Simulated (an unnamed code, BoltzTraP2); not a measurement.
## Carriers in LaScSe3 (invented, perovskite type)

Aim: where do the bands of LaScSe3 (invented, perovskite type) have their extrema, how heavy are electrons and holes, and what Seebeck coefficient follows?

Main program and level: unnamed code; DFT PBE, scalar-relativistic, plane waves, PAW.

## (1) The structure

The structure is cubic, space group Pm-3m (No. 221). The conventional cell has a = 5.450 Å, b = 5.450 Å, c = 5.450 Å, α = 90.00°, β = 90.00°, γ = 90.00°. La has 12 Se at 3.85 Å nearest. Sc has 6 Se at 2.73 Å nearest. Nearest to Se lie 2 Sc at 2.73 Å and 4 La at 3.85 Å. Farther neighbours and most contacts between anions are not listed.

## (2) A first look on a coarse mesh

A cheap first run: it tells metal from semiconductor and sets the mesh and the occupations of what follows.

Input file input.yaml:

```yaml
crystal:
  lattice:
    - [5.45, 0.0, 0.0]
    - [0.0, 5.45, 0.0]
    - [0.0, 0.0, 5.45]
  atoms:
    - { symbol: La, position: [0.0, 0.0, 0.0] }
    - { symbol: Sc, position: [0.5, 0.5, 0.5] }
    - { symbol: Se, position: [0.5, 0.5, 0.0] }
    - { symbol: Se, position: [0.5, 0.0, 0.5] }
    - { symbol: Se, position: [0.0, 0.5, 0.5] }
kpoints:
  mp_grid: { grid: [4, 4, 4] }
hamiltonian:
  xc: pbe
scf:
  occupations: { method: gaussian, width: 0.1 }
output:
  forces: true
  stress: true
  eigenvalues: true
```

Started as:

```console
$ dft run input.yaml --threads 4 --pin off --max-ram 9216MiB --backend cpu --events-out ev --progress --plain --runs-dir out
```

Numbers of over 12 decimals in the logs are rounded to 6 here.

What it wrote:

```text
Engine: dft, x86_64-unknown-linux-gnu
Pseudopotentials: kind: paw
Pseudopotential: La, paw, valence charge 11, recommended cutoff 420 eV (normal), La.paw
Pseudopotential: Sc, paw, valence charge 11, recommended cutoff 420 eV (normal), Sc.paw
Pseudopotential: Se, paw, valence charge 16, recommended cutoff 420 eV (normal), Se.paw
Functional definition: PBE
  parameter kappa = 0.804
  parameter beta = 0.066725
  exchange = pbe_x(kappa = kappa, mu = beta*pi^2/3)
  correlation = pbe_c(beta = beta)
Crystal: 5 atoms, lattice volume = 161.879 Å³
Basis set: ecut = 420 eV, 3119 PW (Γ), exchange–correlation on 80×80×80 points (8 copies of the dense FFT grid, shifted against one another)
Bands: 42, of which v1, the nominal top of the filled ones, is band 35 counted from 1 (34 counted from 0)
Symmetry: 48 space group operations
Space group: Pm-3m (ITA 221), of the structure as read, at distance tolerance 5.5e-5 Å
k-points: 10 of 64
Non-local potential: La, projectors of the file, l = 0: 3, l = 1: 2, l = 2: 2, l = 3: 3
Non-local potential: Sc, projectors of the file, l = 0: 3, l = 1: 2, l = 2: 3, l = 3: 1
Non-local potential: Se, projectors of the file, l = 0: 2, l = 1: 2, l = 2: 3, l = 3: 1
PAW form: soft (Blöchl's): semilocal exchange-correlation on the pseudo side does not see the compensation charge
PAW one-centre angular grid: La, 590 points (default); XC on 64 Gauss nodes
PAW one-centre angular grid: Sc, 590 points (default); XC on 64 Gauss nodes
PAW one-centre angular grid: Se, 590 points (default); XC on 64 Gauss nodes
Initial density: superposition of atomic densities (neutral atoms: chi_scale 0, normalization atom), corrected by the library's trained network
Initial wavefunctions: pseudopotential atomic-orbital guess
Functional: x = pbe(κ = 0.804, μ = 0.219515), c = pbe(β = 0.066725)
SCF iter   1: F=—  HF=-24799.954218 eV  |F-HF|=—  |Δ(HF+E_count)|=         —  Δρ=2.42e-3  dr2=1.89e-2  ethr=1.77e-3  ⟨swp⟩=4.3  Hψ=1308  notcnv=0
preconditioner: auto → Resta (q_TF=auto, 2.373 Å⁻¹)  ε∞=9.0  [insulator: Δε(μ)=0.631 eV  Ē_g=5.051 eV  σ=0.100 eV  W_gap=1.00  n_scr=32 (ndim 8)  ℏωp=14.3 eV  f_vac=0.019  D(μ)=0.00/eV (n_scr^D=0)  ε∞_Penn≈9.0]
SCF iter   2: F=—  HF=-24799.955418 eV  |F-HF|=—  |Δ(HF+E_count)|=   1.20e-3  Δρ=1.89e-3  dr2=6.09e-3  ethr=2.70e-5  ⟨swp⟩=2.0  Hψ=760  notcnv=0
SCF iter   3: F=—  HF=-24799.955273 eV  |F-HF|=—  |Δ(HF+E_count)|=   1.45e-4  Δρ=7.58e-4  dr2=6.47e-4  ethr=8.70e-6  ⟨swp⟩=2.0  Hψ=568  notcnv=0
SCF iter   4: F=—  HF=-24799.956319 eV  |F-HF|=—  |Δ(HF+E_count)|=   1.05e-3  Δρ=2.05e-4  dr2=9.18e-5  ethr=9.24e-7  ⟨swp⟩=2.0  Hψ=606  notcnv=0
SCF iter   5: F=—  HF=-24799.956370 eV  |F-HF|=—  |Δ(HF+E_count)|=   5.17e-5  Δρ=5.36e-5  dr2=4.84e-6  ethr=1.31e-7  ⟨swp⟩=2.0  Hψ=560  notcnv=0
SCF iter   6: F=—  HF=-24799.956373 eV  |F-HF|=—  |Δ(HF+E_count)|=   2.84e-6  Δρ=1.78e-5  dr2=6.05e-7  ethr=6.92e-9  ⟨swp⟩=2.0  Hψ=642  notcnv=0
SCF iter   7: F=-24799.956373 eV  HF=-24799.956373 eV  |F-HF|=1.10e-8  |Δ(HF+E_count)|=   1.92e-8  Δρ=4.35e-6  dr2=4.45e-8  ethr=1.43e-10  ⟨swp⟩=6.3  Hψ=1772  notcnv=0
SCF 1 converged in 7 iterations: F = -24799.956373 eV  dr2 = 4.45e-8
  greatest PAW one-centre occupation: 1.000 electrons in one spin orbital (limit 2), on the Se atom at site 2 (counted from 0), in its partial waves of l = 2
SCF converged after 7 iterations
Free energy (F): -24799.956373 eV
Harris-Foulkes:  -24799.956373 eV  (|F-HF|=1.10e-8)
Internal energy: -24799.956365 eV  (E = F + TS)
E sigma→0 (E₀):  -24799.956369 eV
Entropy (-TS):   -0.000009 eV (-0.002 meV/atom)
Fermi energy:    7.106570 eV
--- Per-component energies (eV) ---
  E_band       = -1466.232612
  E_kinetic    = 793.231691
  E_local      = -9749.226594  (includes V_loc(G=0)·N_el)
  E_nonlocal   = -1608.218197
  E_hartree    = 4593.099646
  E_xc         = -550.876464
  E_vxc        = -563.981207  (∫ρ·V_xc dr)
  E_paw        = -12107.334395  (= ΣΔE_a)
  E_vpaw       = 475.762805  (= ΣTr[D̂ρ^β])
  E_aug_tail   = -0.001801  (compensation charges beyond the density's cutoff)
  E_ewald      = -6170.630250
  E_smearing   = -0.000009  (= −TS)
  E_closure    = 0.000000  (closes the sum)
  Σ components = -24799.956373   (vs F -24799.956373, Δ=0.00e0)
--- Forces (eV/Å), atoms counted from 1 ---
  atom   1  La    -0.00000000    -0.00000000     0.00000000
  atom   2  Sc     0.00000000    -0.00000000    -0.00000000
  atom   3  Se     0.00000000     0.00000000    -0.00000000
  atom   4  Se     0.00000000    -0.00000000     0.00000000
  atom   5  Se     0.00000000     0.00000000     0.00000000
  max |Σ_I F_I| component: 4.63e-29 eV/Å
--- Stress (GPa, compression-positive) ---
       -7.838742       0.000000       0.000000
       -0.000000      -7.838742       0.000000
        0.000000       0.000000      -7.838742
  P = ⅓ Tr σ = -7.8387 GPa (-78.387 kbar)
--- Band table (eV; the first three rows and the last of 10) ---
  k-point 0: bands = [... 31 lower, 5.8835, 6.6394, 6.6394, 6.6394, 7.4599, 7.4906, 7.4906, 7.4906, ... 3 higher]
  k-point 1: bands = [... 31 lower, 5.4621, 5.4811, 6.3952, 6.3952, 7.4339, 7.4392, 7.4537, 7.4626, ... 3 higher]
  k-point 2: bands = [... 31 lower, 5.0919, 5.1610, 6.2343, 6.2343, 7.4171, 7.4200, 7.4309, 7.4403, ... 3 higher]
  k-point 9: bands = [... 31 lower, 4.6913, 6.8397, 6.8397, 6.8397, 7.4334, 7.4334, 7.4334, 7.4836, ... 3 higher]
```

Elapsed: 1.6 s, on 4 threads of Intel Xeon Platinum 8259CL at 2.50GHz (Skylake/Cascade Lake), shared host; peak memory 0.61 GiB; 5.1 s of CPU time.

A gap read on the k-mesh alone can miss the band edges.

Numbers from this step:

```
free energy                         : -24799.9564 eV
pressure                            : -7.839 GPa
energy per atom                     : -4959.9913 eV
volume per atom                     : 32.38 Å³
VBM k                               : -0.5, -0.5, -0.5
CBM k                               : 0, 0, -0.5
gap on the ground-state mesh        : 0.5773 eV
direct gap on the ground-state mesh : 0.5937 eV
```

The cell starts stretched (-7.8 GPa), and the mesh shows a gap of 0.58 eV.

## (3) Relaxing the structure, k-mesh 8×8×8

Gaps and masses hang on the geometry, which is therefore relaxed at this level first.

input.yaml, the sections that differ from step 2:

```yaml
kpoints:
  mp_grid: { grid: [8, 8, 8] }
scf:
  occupations: { method: gaussian, width: 0.02 }
relax:
  adjacent_minimum: "off"
  f_tol: 0.005
  max_steps: 80
  cell: { stress_tol: 0.05 }
# crystal, hamiltonian, output: as in step 2
```

What it wrote:

```text
[...]
Crystal: 5 atoms, lattice volume = 161.879 Å³
Basis set: ecut = 420 eV, 3119 PW (Γ), exchange–correlation on 80×80×80 points (8 copies of the dense FFT grid, shifted against one another)
Bands: 42, of which v1, the nominal top of the filled ones, is band 35 counted from 1 (34 counted from 0)
Symmetry: 48 space group operations
[...]
k-points: 35 of 512
[...]
SCF iter   1: F=—  HF=-24799.962937 eV  |F-HF|=—  |Δ(HF+E_count)|=         —  Δρ=2.48e-3  dr2=2.01e-2  ethr=1.77e-3  ⟨swp⟩=5.3  Hψ=4784  notcnv=0
[...]
SCF iter   7: F=-24799.965126 eV  HF=-24799.965126 eV  |F-HF|=3.37e-9  |Δ(HF+E_count)|=   1.23e-7  Δρ=4.24e-6  dr2=5.52e-8  ethr=1.43e-10  ⟨swp⟩=3.4  Hψ=5972  notcnv=0
SCF 1 converged in 7 iterations: F = -24799.965126 eV  dr2 = 5.52e-8
[...]
relax step   1: F+E_penalty+E_count = -24799.96512604 eV  Δ(F+E_penalty+E_count) = +0.000e0 eV  max|allowed force component| = 3.613e-29 eV/Å  Δτ_max = 0.0000 Å  P = -7.859 GPa  Ω = 161.879 Å³  (7 SCF iters, dr2 threshold 1.00e-7 eV, accepted)
Crystal: 5 atoms, lattice volume = 139.339 Å³
Basis set: ecut = 420 eV, 2777 PW (Γ), exchange–correlation on 80×80×80 points (8 copies of the dense FFT grid, shifted against one another)
[...]
iter 1 solved again at ethr=4.78e-4 eV; its pass at ethr=3.10e-3 eV (dr2=3.34e-1 eV) is discarded
[...]
SCF iter   8: F=-24800.734018 eV  HF=-24800.734018 eV  |F-HF|=2.15e-9  |Δ(HF+E_count)|=   5.90e-7  Δρ=3.64e-6  dr2=2.12e-8  ethr=7.14e-10  ⟨swp⟩=5.9  Hψ=6213  notcnv=0
SCF 2 converged in 8 iterations: F = -24800.734018 eV  dr2 = 2.12e-8
[...]
relax step   2: F+E_penalty+E_count = -24800.73401838 eV  Δ(F+E_penalty+E_count) = -7.689e-1 eV  max|allowed force component| = 5.154e-30 eV/Å  Δτ_max = 0.0000 Å  P = -2.227 GPa  Ω = 139.339 Å³  energy of the carried Pulay correction = +1.147e-3 eV  (8 SCF iters, dr2 threshold 5.00e-7 eV, accepted)
Crystal: 5 atoms, lattice volume = 132.081 Å³
Basis set: ecut = 420 eV, 2553 PW (Γ), exchange–correlation on 80×80×80 points (8 copies of the dense FFT grid, shifted against one another)
[...]
SCF iter   7: F=-24800.767240 eV  HF=-24800.767240 eV  |F-HF|=3.80e-8  |Δ(HF+E_count)|=   6.47e-7  Δρ=5.28e-6  dr2=4.23e-8  ethr=7.14e-10  ⟨swp⟩=5.8  Hψ=5896  notcnv=0
SCF 3 converged in 7 iterations: F = -24800.767240 eV  dr2 = 4.23e-8
relax step   3: F+E_penalty+E_count = -24800.76724002 eV  Δ(F+E_penalty+E_count) = -3.322e-2 eV  max|allowed force component| = 5.753e-29 eV/Å  Δτ_max = 0.0000 Å  P = +0.925 GPa  Ω = 132.081 Å³  energy of the carried Pulay correction = +1.553e-3 eV  (7 SCF iters, dr2 threshold 5.00e-7 eV, accepted)
[...]
relax step   4: F+E_penalty+E_count = -24800.77259751 eV  Δ(F+E_penalty+E_count) = -5.357e-3 eV  max|allowed force component| = 1.231e-29 eV/Å  Δτ_max = 0.0000 Å  P = -0.056 GPa  Ω = 134.131 Å³  energy of the carried Pulay correction = +1.436e-3 eV  (6 SCF iters, dr2 threshold 5.00e-7 eV, accepted)
[...]
relax step   5: F+E_penalty+E_count = -24800.77262570 eV  Δ(F+E_penalty+E_count) = -2.819e-5 eV  max|allowed force component| = 1.168e-29 eV/Å  Δτ_max = 0.0000 Å  P = -0.001 GPa  Ω = 134.012 Å³  energy of the carried Pulay correction = +1.443e-3 eV  (6 SCF iters, dr2 threshold 7.91e-9 eV, accepted)
Basis set: ecut = 420 eV, 2601 PW (Γ), exchange–correlation on 72×72×72 points (8 copies of the dense FFT grid, shifted against one another)
[...]
SCF iter   6: F=-24800.771009 eV  HF=-24800.771009 eV  |F-HF|=1.46e-11  |Δ(HF+E_count)|=  4.37e-11  Δρ=5.34e-8  dr2=3.51e-12  ethr=1.00e-12  ⟨swp⟩=3.1  Hψ=6284  notcnv=0
SCF 6 converged in 6 iterations: F = -24800.771009 eV  dr2 = 3.51e-12
relax step   6: F+E_penalty+E_count = -24800.77100888 eV  Δ(F+E_penalty+E_count) = +1.617e-3 eV  max|allowed force component| = 1.171e-29 eV/Å  Δτ_max = 0.0000 Å  P = -0.002 GPa  Ω = 134.012 Å³  stress off target by 1.80e-3 GPa  SCF on the basis re-selected at this cell (its energy is not comparable with the rows above)  (6 SCF iters)
basis re-selected at this cell: Δ(F+E_penalty+E_count) = +1.617e-3 eV, ΔP = -0.001 GPa vs the last step (what re-selecting the basis moved, of the pressure what is left beyond the Pulay correction that the steps carried, after the strain that the cell walked since its last selection, with what the two solves' SCF thresholds leave and, on support functions, any second-order correction that the steps lacked; it is no measure of the basis error at this ecutwfc). The dense FFT grid was sized anew with the basis: this SCF ran on 36×36×36 points, the steps before it on 40×40×40, so part of this shift can come from that change (see relax.cell in the input reference). [rest of the remark cut]
SCF converged after 6 iterations
Free energy (F): -24800.771009 eV
[...]
Internal energy: -24800.771009 eV  (E = F + TS)
E sigma→0 (E₀):  -24800.771009 eV
Fermi energy:    9.587054 eV
[...]
--- Stress (GPa, compression-positive) ---
       -0.001804       0.000000      -0.000000
        0.000000      -0.001804       0.000000
       -0.000000       0.000000      -0.001804
  P = ⅓ Tr σ = -0.0018 GPa (-0.018 kbar)
--- Band table (eV; the first three rows and the last of 35) ---
  k-point 0: bands = [... 31 lower, 7.8913, 9.0973, 9.0973, 9.0973, 9.9781, 9.9781, 9.9781, 10.0881, ... 3 higher]
  k-point 1: bands = [... 31 lower, 7.7014, 8.5959, 8.9593, 8.9593, 9.9820, 10.0826, 10.1036, 10.1073, ... 3 higher]
  k-point 2: bands = [... 31 lower, 7.3276, 7.6751, 8.7506, 8.7506, 9.9869, 10.0743, 10.1088, 10.1256, ... 3 higher]
  k-point 34: bands = [... 31 lower, 6.6107, 9.1960, 9.1960, 9.1960, 10.1003, 10.1003, 10.1003, 10.1775, ... 3 higher]
--- Relaxed structure (5 steps of the walk, 5 accepted, 1 SCFs on fresh bases) ---
  F+E_penalty+E_count = -24800.77100888 eV   max|allowed force component| = 1.171e-29 eV/Å   (the final SCF, on the basis selected at the relaxed cell)
  cell:  # Å, volume = 134.0119 Å³
    - [5.117381, 0, 0]
    - [0, 5.117381, 0.0]
    - [0, 0.0, 5.117381]
  atoms:
    - { symbol: La, position: [0, 0, 0] }
    - { symbol: Sc, position: [0.5, 0.5, 0.5] }
    - { symbol: Se, position: [0.5, 0.5, 0] }
    - { symbol: Se, position: [0.5, 0, 0.5] }
    - { symbol: Se, position: [0, 0.5, 0.5] }
```

The job ended after 25 s (4 threads; peak memory 0.73 GiB).

The steps of the relaxation:

```
step  energy less that of the first step (eV)  largest force component (eV/Å)  pressure (GPa)  volume (Å³)
   1                                   0.0000                          0.0000           -7.86       161.88
   2                                  -0.7689                          0.0000           -2.23       139.34
   3                                  -0.8021                          0.0000            0.92       132.08
   4                                  -0.8075                          0.0000           -0.06       134.13
   5                                  -0.8075                          0.0000            0.00       134.01
  6*                                  -0.8059                          0.0000            0.00       134.01
```

Relaxation steps marked * repeat the geometry before them on a plane-wave basis chosen anew for their cell, so energy and pressure can jump there.

The run keeps the 48 symmetry operations that it works with, so distortions that break them were not tested.

```csv
"conventional cell, symmetrised",before,after,change
a (Å),5.450,5.117,-6.1 %
b (Å),5.450,5.117,-6.1 %
c (Å),5.450,5.117,-6.1 %
volume (Å³/atom),32.38,26.80,-17.2 %
```

Final coordinates:

```xyz
5
Lattice="5.1174 0.0000 0.0000 0.0000 5.1174 0.0000 0.0000 0.0000 5.1174" Properties=species:S:1:pos:R:3 pbc="T T T"
La    0.0000    0.0000    0.0000
Sc    2.5587    2.5587    2.5587
Se    2.5587    2.5587    0.0000
Se    2.5587    0.0000    2.5587
Se    0.0000    2.5587    2.5587
```

Numbers from this step:

```
free energy                         : -24800.7710 eV
pressure                            : -0.001804 GPa
energy per atom                     : -4960.1542 eV
volume per atom                     : 26.80 Å³
CBM k                               : 0, 0, 0
gap on the ground-state mesh        : 0.7821 eV
direct gap on the ground-state mesh : 0.8808 eV
```

The relaxation ends with a pressure of 0.00 GPa.

## (4) Relaxing the structure, k-mesh 6×6×6

This relaxation starts from the cell in which the run before ended, with a plane-wave basis chosen for that cell.

input.yaml: that of step 3 with these lines changed.

```diff
@@ -2,5 +2,5 @@
   lattice:
-    - [5.45, 0.0, 0.0]
-    - [0.0, 5.45, 0.0]
-    - [0.0, 0.0, 5.45]
+    - [5.1173810801, 0.0, 0.0]
+    - [0.0, 5.1173810801, 0.0]
+    - [0.0, 0.0, 5.1173810801]
   atoms:
@@ -12,3 +12,3 @@
 kpoints:
-  mp_grid: { grid: [8, 8, 8] }
+  mp_grid: { grid: [6, 6, 6] }
 hamiltonian:
```

What it wrote:

```text
[...]
Crystal: 5 atoms, lattice volume = 134.012 Å³
Basis set: ecut = 420 eV, 2601 PW (Γ), exchange–correlation on 72×72×72 points (8 copies of the dense FFT grid, shifted against one another)
Bands: 42, of which v1, the nominal top of the filled ones, is band 35 counted from 1 (34 counted from 0)
Symmetry: 48 space group operations
[...]
k-points: 20 of 216
[...]
--- Relaxed structure (1 steps of the walk, 1 accepted, 1 SCFs on fresh bases) ---
[...]
cell:  # Å, volume = 134.0119 Å³
    - [5.1173810801, 0.0, 0.0]
    - [0.0, 5.1173810801, 0.0]
    - [0.0, 0.0, 5.1173810801]
  atoms:
    - { symbol: La, position: [0.0, 0.0, 0.0] }
    - { symbol: Sc, position: [0.5, 0.5, 0.5] }
    - { symbol: Se, position: [0.5, 0.5, 0.0] }
    - { symbol: Se, position: [0.5, 0.0, 0.5] }
    - { symbol: Se, position: [0.0, 0.5, 0.5] }
[key lines of the parts left out:]
SCF converged after 6 iterations
Free energy (F): -24800.770391 eV
Fermi energy:    9.587087 eV
P = ⅓ Tr σ = 0.0029 GPa (0.029 kbar)
```

Wall time 4.5 s (4 threads); peak memory 0.62 GiB.

Little changed from the start: no atom moved by 0.005 Å and no cell edge by 0.1 %.

This step gave:

| Quantity | Value |
| --- | --- |
| free energy | -24800.7704 eV |
| pressure | 0.002853 GPa |
| energy per atom | -4960.1541 eV |
| gap on the ground-state mesh | 0.7814 eV |
| direct gap on the ground-state mesh | 0.8803 eV |

Between step 3 and this run (k-mesh 6×6×6) the value for the gap on the ground-state mesh moves from 0.782 eV to 0.781 eV.

## (5) Tighter thresholds

The runs that follow take small differences, which need a base closer to rest than an ordinary relaxation gives.

input.yaml: that of step 4 with these lines changed.

```diff
@@ -16,3 +16,3 @@
 scf:
-  occupations: { method: gaussian, width: 0.02 }
+  occupations: { method: fixed }
 output:
@@ -23,4 +23,4 @@
   adjacent_minimum: "off"
-  f_tol: 0.005
-  max_steps: 80
-  cell: { stress_tol: 0.05 }
+  f_tol: 0.001
+  max_steps: 60
+  cell: { stress_tol: 0.01 }
```

What it wrote:

```text
[...]
Crystal: 5 atoms, lattice volume = 134.012 Å³
Basis set: ecut = 420 eV, 2601 PW (Γ), exchange–correlation on 72×72×72 points (8 copies of the dense FFT grid, shifted against one another)
Bands: 42, of which v1, the nominal top of the filled ones, is band 35 counted from 1 (34 counted from 0)
Symmetry: 48 space group operations
[...]
k-points: 20 of 216
[...]
--- Relaxed structure (1 steps of the walk, 1 accepted, 1 SCFs on fresh bases) ---
[...]
cell:  # Å, volume = 134.0119 Å³
    - [5.1173810801, 0.0, 0.0]
    - [0.0, 5.1173810801, 0.0]
    - [0.0, 0.0, 5.1173810801]
  atoms:
    - { symbol: La, position: [0.0, 0.0, 0.0] }
    - { symbol: Sc, position: [0.5, 0.5, 0.5] }
    - { symbol: Se, position: [0.5, 0.5, 0.0] }
    - { symbol: Se, position: [0.5, 0.0, 0.5] }
    - { symbol: Se, position: [0.0, 0.5, 0.5] }
[key lines of the parts left out:]
SCF converged after 7 iterations
Free energy (F): -24800.770391 eV
Fermi energy:    9.196371 eV
P = ⅓ Tr σ = 0.0029 GPa (0.029 kbar)
```

Run time: 4.6 s. Hardware: 4 threads; peak memory 0.62 GiB.

Little changed from the start: no atom moved by 0.005 Å and no cell edge by 0.1 %.

Numbers from this step:

```
pressure : 0.002855 GPa
```

[end of part 1 of 3]

[Launcher and loader lines and one remark on files are left out of these logs.]

[Logs are printed without paths, hosts, clocks, repeated set-up lines and the standing remarks that a program may print on its own settings, such as how far it seeks lower states.]

[Hosts, paths, dates, database ids (printed as entryN), source tags and the programs' standing remarks are cut or masked in the printed files.]
